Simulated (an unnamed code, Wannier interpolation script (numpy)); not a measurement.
# 1 ML Co on Re(0001), hcp site, 2 substrate layers: intrinsic Hall effects

Wanted: a Wannier model of 1 ML Co on Re(0001), hcp site, 2 substrate layers with spin–orbit coupling, checked against the run, and its Hall response.

Method: PBE, plane waves, spinors with spin–orbit coupling; Wannier interpolation on the unnamed code's states.

Most raw output is cut from this account.

### Step 1. The starting structure

The cell holds 3 atoms: 2 Re and 1 Co. Its edges and angles: a = 2.761 Å, b = 2.761 Å, c = 18.322 Å, α = 90.0°, β = 90.0°, γ = 120.0°. pseudomorphic film on a typed substrate lattice, hard-sphere layer spacings, unrelaxed, 14 A of vacuum. Vacuum lies along c.

 

### Step 2. The state with spin–orbit coupling

Anomalous and spin Hall currents need spin–orbit coupling here, so the states are spinors from the start. The run fixes the density and the energy scale for the windows of the Wannier step. With the coupling on, the direction of the moments lowers the symmetry and decides which components may be finite. A path through the zone is solved too, as a test for the model.

Starting order: parallel moments, majority spin along (0.00, 0.00, 1.00).

input.yaml reads:

```yaml
crystal:
  lattice:
    - [2.7608, 0.0, 0.0]
    - [-1.3804, 2.390923, 0.0]
    - [0.0, 0.0, 18.321546]
  atoms:
    - { symbol: Re, position: [0.0, 0.0, 0.382064] }
    - { symbol: Re, position: [0.666667, 0.333333, 0.503729] }
    - { symbol: Co, position: [0.0, 0.0, 0.617936], spin: 2.0, spin_axis: [0.0, 0.0, 1.0] }
kpoints:
  mp_grid: { grid: [7, 7, 1] }
  band_path:
    path:
      - [0.0, 0.0, 0.0]
      - [0.4999999949, 6.8e-09, 0.0]
      - [0.3333333299, 0.3333333436, 0.0]
      - [0.0, 0.0, 0.0]
    npoints: 15
scf:
  occupations: { method: fermi_dirac, width: 0.05 }
  n_extra_bands: 33
  max_iter: 120
hamiltonian:
  xc: pbe
  pseudopotentials: { kind: nc_fr }
magnetization:
  noncollinear: true
  spin_orbit: true
basis:
  ecutwfc: 910.0
output:
  write_bands: true
  eigenvalues: true
checkpoint:
  write: ck
```

Run with:

```
$ dft run input.yaml --threads 4 --pin off --max-ram 9216MiB --backend cpu --events-out ev --progress --plain --runs-dir out
```

Wall time 3.6 min (4 threads of Arm Neoverse N1, shared host); peak memory 2.2 GiB; 14 min of CPU time.

This step gave:

```
Fermi energy  : 4.607 eV
magnetization : 1.738 μB
```

Spin moment about the atom, smooth weight 0.5 Å wide by atom:

```csv
atom,x (μB),y (μB),z (μB),size
Re1,0.00,0.00,0.09,0.09
Re2,0.00,0.00,0.03,0.03
Co3,0.00,0.00,1.57,1.57
```

The run ends ferromagnetic, in the typed pattern.

The cutoff lies under the one recommended for these potentials, to save time; total energies need not be converged at it.

### Step 3. Overlaps and projections

Hall sums need up to millions of k-points, far too many to solve directly. Wannier functions carry the Hamiltonian from a coarse mesh to any point. States in the frozen window are kept exactly on the mesh, and the wide outer window gives the s and p orbitals states to project on.

Trial orbitals: Re 6s, Re 6p, Re 5d, Co 4s, Co 4p and Co 3d (54 spinor functions). The windows are counted from the Fermi energy of the run before: outer to 38.0 eV above it, frozen to 2.0 eV.

input.yaml, the sections that differ from step 2:

```yaml
kpoints:
  mp_grid: { grid: [7, 7, 1] }
checkpoint:
  read: ck
  post_process_only: true
output:
  wannier:
    kmesh: [5, 5, 1]
    projections:
      - { species: Re, l: s, shell: 6 }
      - { species: Re, l: p, shell: 6 }
      - { species: Re, l: d, shell: 5 }
      - { species: Co, l: s, shell: 4 }
      - { species: Co, l: p, shell: 4 }
      - { species: Co, l: d, shell: 3 }
    seedname: w
    disentanglement:
      window: [-4.41, 42.61]
      frozen_window: [-4.41, 6.61]
      conv_tol: 1.0e-07
      mix: 1.0
    minimise: true
    conv_tol: 1.0e-05
    max_iter: 1500
    write_tb: true
    ahc: { kmesh: [20, 20, 1], sigma_tolerance_s_per_cm: 25.0 }
# crystal, scf, hamiltonian, magnetization, basis: as in step 2
```

Elapsed: 17 min, on 4 threads; peak memory 5.4 GiB.

This step gave:

```
gauge-invariant spread                         : 45.39 Å²
total spread                                   : 53.05 Å²
line searches of the spread                    : 58
subspace iterations                            : 2299
mean miss of frozen states between mesh points : 0.009658 eV
```

w.ahc.toml

```text
mesh = [20, 20, 1]
sigma_tolerance_s_per_cm = 25.0
# the errors of sigma are of its sum over the zone: they say nothing of the Wannier model that is summed
dis_n_iter = 2299
dis_converged = true
minimise_n_iter = 58
minimise_converged = true
minimise_end = "settled"
b_vectors_match_mmn = true
fermi_source = "both-meshes"

[[fermi]]
fermi_ev = 4.5995
sigma_source = "wannier-interpolation"
sigma_s_per_cm = [1.0431, 1.0701, -65.2598]

[fermi.scan]
fermi_ev = 4.5995
bz_sum = "stratified"
sigma_s_per_cm = [1.0431, 1.0701, -65.2598]
sigma_error_s_per_cm = [0.8996, 1.0964, 10.9425]
stratified_sigma_s_per_cm = [1.0431, 1.0701, -65.2598]
stratified_standard_error_s_per_cm = [0.8996, 1.0964, 10.9425]
near_crossing_error_s_per_cm = 24.8099
filled_states_min_max = [20, 27]
cells_refined = 31

[fermi.scan.terms_ang2]
omega_bar = [0.0003, 0.0008, 0.0197]
d_a = [-0.0055, -0.0061, -0.0071]
d_d = [0.0000, 0.0000, 0.3116]
```

The run warns that some states missed the solver's threshold; the test on the path below shows whether that reached the model.

### Step 4. Interpolation on dense meshes

The Berry curvature peaks sharply where spin–orbit coupling splits states near the Fermi energy, so the sum is repeated on finer meshes, and a temperature smooths the occupation step.

A script picks the subspace from the projections, lowers the spread by a short descent, and takes spin and orbital operators from the orthonormalised projections. Pairs of states closer than 0.02 eV are damped in the spin and orbital sums (the key broadening serves the optics alone). Meshes are rounded to multiples of the Wannier mesh, and the results are averaged over the point group, which imposes its zeros and equalities. The tops of the windows are set anew from the energies on the Wannier mesh. The cell holds 18.3 Å along the normal, vacuum included. Logs give S/cm of that cell; tables and results give the sheet's conductance, and components with a current or field along the normal have no meaning. The axis is that of the majority spin, which the programs print as a positive magnetization.

berry.in reads:

```
seed = w
model = projections
fermi_energy = 4.60705
temperature = 100
threads = 4
electrons = 23
moments = -0.000 -0.000 0.088  0.000 -0.000 0.030  -0.000 0.000 1.574
meshes = 50 50 1  110 110 1  165 165 1
reduce_mesh = true
outer_window = -4.41 42.47
frozen_window = -4.41 6.61
subspace_iterations = 15
spread_steps = 150
start = atomic
broadening = 0.1
plane = -0.5 -0.5 -0.0  1 0 0  0 1 0
plane_points = 61
node_window = 0.2
node_mesh = 10
tight_binding_limit = true
bands_file = bands.tsv
path = 0 0 0  0.49999999 6.8e-09 0  0.33333333 0.33333334 0  0 0 0
check_window = 1.5
```

Run with:

```
$ python berry.py berry.in
```

It took 1.8 min on 4 threads; peak memory 0.67 GiB.

The model follows the run's bands within 1.5 eV of the Fermi energy to 10 meV r.m.s. and 40 meV at worst, inside the 50 and 400 meV that were set as limits.

Wannier model against the run's bands. The electronic bands at the labelled points (eV, zero at the Fermi level of the self-consistent run; # counts the bands kept):

```csv
point,#20,#21,#22,#23,#24,#25,#26,#27
Γ,-0.94,-0.90,-0.77,-0.71,-0.65,-0.48,-0.47,0.20
0.53 of the way,-0.79,-0.67,-0.50,-0.18,-0.01,0.30,0.41,0.79
M,-0.03,0.06,0.24,0.81,0.89,1.76,2.07,2.47
0.53 of the way,-0.48,-0.36,-0.19,0.05,1.06,1.23,1.61,1.98
K,-0.83,-0.76,-0.72,-0.02,0.89,1.03,1.46,2.10
0.47 of the way,-0.93,-0.70,-0.41,-0.28,0.06,0.34,0.63,0.88
Γ,-0.94,-0.90,-0.77,-0.71,-0.65,-0.48,-0.47,0.20
```

The same for DFT:

```csv
point,#20,#21,#22,#23,#24,#25,#26,#27
Γ,-0.94,-0.90,-0.77,-0.71,-0.65,-0.48,-0.47,0.20
M,-0.04,0.03,0.26,0.82,0.92,1.80,2.09,2.40
K,-0.85,-0.75,-0.71,-0.05,0.89,1.02,1.43,2.06
Γ,-0.94,-0.90,-0.77,-0.71,-0.65,-0.48,-0.47,0.20
```

On the meshes from coarse to fine the Hall conductance at 100 K reads 0.572, 1.321 and 0.933 e²/h. The last step changes it by about 42 %, so the sum is not converged.

On the meshes from coarse to fine the spin Hall component z:xy at 100 K reads -0.509, -0.585 and -0.599 (hbar/e) e²/h. The last step changes it by about 2 %.

T = 100 K, mesh [165, 165, 1]. Anomalous Hall conductivity, xy against shift of the Fermi energy, zero at the neutral filling:

```csv
shift of the Fermi energy (eV),"anomalous Hall conductivity, xy (e²/h)"
-1.50,-2.71
-1.40,-2.48
-1.35,-2.12
-1.25,-0.569
-1.20,-0.247
-1.10,1.47
-1.00,0.689
-0.95,-0.957
-0.85,-1.81
-0.75,-3.47
-0.70,-1.81
-0.60,1.14
-0.55,0.318
-0.45,-0.276
-0.35,-2.39
-0.30,-1.13
-0.20,-1.21
-0.10,-1.61
-0.05,-0.916
0.00,0.933
0.05,1.00
0.10,0.896
0.20,2.49
0.30,-0.741
0.35,-0.251
0.45,0.809
0.55,1.30
0.60,1.23
0.70,0.835
0.75,1.04
0.85,-0.372
0.95,-0.613
1.00,-0.969
1.10,-1.25
1.20,-0.841
1.25,-1.46
1.35,-1.72
1.40,-2.51
1.50,-1.95
```

T = 100 K, mesh [165, 165, 1]. Spin Hall conductivity, z:xy against shift of the Fermi energy, zero at the neutral filling:

```csv
shift of the Fermi energy (eV),"spin Hall conductivity, z:xy ((hbar/e) e²/h)"
-1.50,-1.41
-1.35,-0.288
-1.20,-0.033
-1.05,-0.986
-0.95,-1.30
-0.80,-1.81
-0.65,-1.19
-0.50,-0.05
-0.35,-0.157
-0.20,-1.54
-0.05,-0.509
0.00,-0.599
0.05,-0.155
0.20,0.871
0.35,0.06
0.50,0.201
0.65,-0.166
0.80,0.21
0.95,-0.137
1.05,-0.302
1.20,0.103
1.35,0.891
1.50,1.60
```

Sign(Ω) log10(1 + |Ω|/Å²), Ω along z of the filled states over k along [1.0, 0.0, 0.0] and k along [0.0, 1.0, 0.0].

Ten even steps from '_' (-1.68) to '@' (1.46), each cell a mean:
```
++..::::====--------====----::##@@##**==**********++**##@@%%
%%++--::::----::--::------::==##%%%%##++==++******++==**##%%
##**++------::::--------::----==######==--==============++##
++****==------++==----====----==++****++++++====--====++++++
######++==++**####******####**++====######****++==--==++****
####@@%%++==******++==----******++==**%%%%##****++====++****
######**++----##++--++##**++==++##==--++**######**++====++**
**##@@##++--==++********************======**@@%%##========++
++**##%%++--==--%%++====----====++**##==--==**##**==######**
######==++====####++==++++====++++==++####========**####@@@@
%%**++====****##++**++==++++++++**====**++******======**##%%
....--::--==**##**==**==--==++++++----++**==**##++------::::
..__::::::----**##**--**++----++++----++##==++##**----::::::
--::----==--::==++**++--##**====++====++##++--##++==::----==
++++++**++==--::----++**--==**++++==++**##--==##==----..--==
--++******==--------==++##**++==++**##**==++**##++----::----
--==******++==----::::==++******##**====####**##**==--..----
--==**********++------------++**++----==----++**==----------
++++************++++++--::----====++==========++----------++
--++****************++--::::::--====##%%****%%**==++==::::--
....--++**++++++++**==--..::::++******%%%%##%%%%####**++--::
..__::--++==------==**--::....**%%##++**##########++######--
```
Columns: k along [1.0, 0.0, 0.0] from -0.5 to 0.5; rows upwards: k along [0.0, 1.0, 0.0] from -0.5 to 0.5.

### Step 5. A second gauge

The Hall conductivity doesn't hang on the choice of functions if both span the same states, so a second set is a check.

berry.in reads:

```
seed = w
model = tb_file
fermi_energy = 4.60705
temperature = 100
threads = 4
electrons = 23
moments = -0.000 -0.000 0.088  0.000 -0.000 0.030  -0.000 0.000 1.574
meshes = 50 50 1  110 110 1
all_quantities = false
reduce_mesh = true
bands_file = bands.tsv
path = 0 0 0  0.49999999 6.8e-09 0  0.33333333 0.33333334 0  0 0 0
check_window = 1.5
```

Run with:

```
$ python berry.py berry.in
```

Wall time 10 s (4 threads); peak memory 0.22 GiB.

Read from the output:

* miss along the path near the Fermi energy, r.m.s.: 0.01166 eV
* total spread: 53.05 Å²

On the same mesh the Hall value goes from 1.32 to -0.556 e²/h, a change of 142 %, on a mesh that isn't converged, so noise and choice aren't told apart. The Nernst value goes from -7.3 to -2.2 nA/K.

### Step 6. Results

```
state                                                     : ferromagnetic
anomalous Hall conductivity at 100 K, σ_xy                : 0.933 e²/h
anomalous Nernst conductivity at 100 K                    : -5.6 nA/K, in doubt
spin Hall conductivity z:xy (spin:current,field) at 100 K : -0.599 (hbar/e) e²/h
Wannier functions                                         : 54, miss along the path 10 meV r.m.s. near the Fermi energy
```

At 100 K the intrinsic Hall conductivity of the sheet is 0.933 e²/h (in doubt, see below). The spin Hall conductivity z:xy is -0.599 (hbar/e) e²/h. Within ±1.0 eV this spin Hall component is largest in size, about -1.8, with the Fermi energy shifted by -0.80 eV, and it changes sign in that range; away from zero shift the mesh wasn't checked. Two sets of Wannier functions give Hall values 142 % apart on the same mesh. In doubt: the Hall value (not converged in the mesh) and the Nernst value (not converged in the mesh). A shift of the Fermi energy by ±0.1 eV moves the largest component between -1.61 and 1.00 e²/h, so doping, disorder or another functional can change it much. The curvature is concentrated in small spots (up to 388 Å² on the map), which is why the sums need dense meshes. In the results only the spin Hall component with the spin along the moments is given; where spin–orbit splittings are small, it also hangs on the damping of close pairs (0.02 eV here). Only the intrinsic part is computed; wherever there are carriers, scattering adds side-jump and skew parts of either sign. The typed magnetic state was kept; it was not shown to be the lowest, and a real sample may order otherwise. The atoms were not relaxed.

[Logs and program files are shortened in this print: banners, set-up blocks, solver, clock and traceback lines can be left out without a mark of their own.]

[Logs are printed without paths, hosts, clocks, repeated set-up lines and the standing remarks that a program may print on its own settings, such as how far it seeks lower states.]

[Hosts, paths, dates, database ids (printed as entryN), source tags and the programs' standing remarks are cut or masked in the printed files.]

[Where a cell is said to come from a database of computed structures, the database is the Materials Project.]

[Lattice constants of own cells that a recipe calls measured were typed without a cited source.]
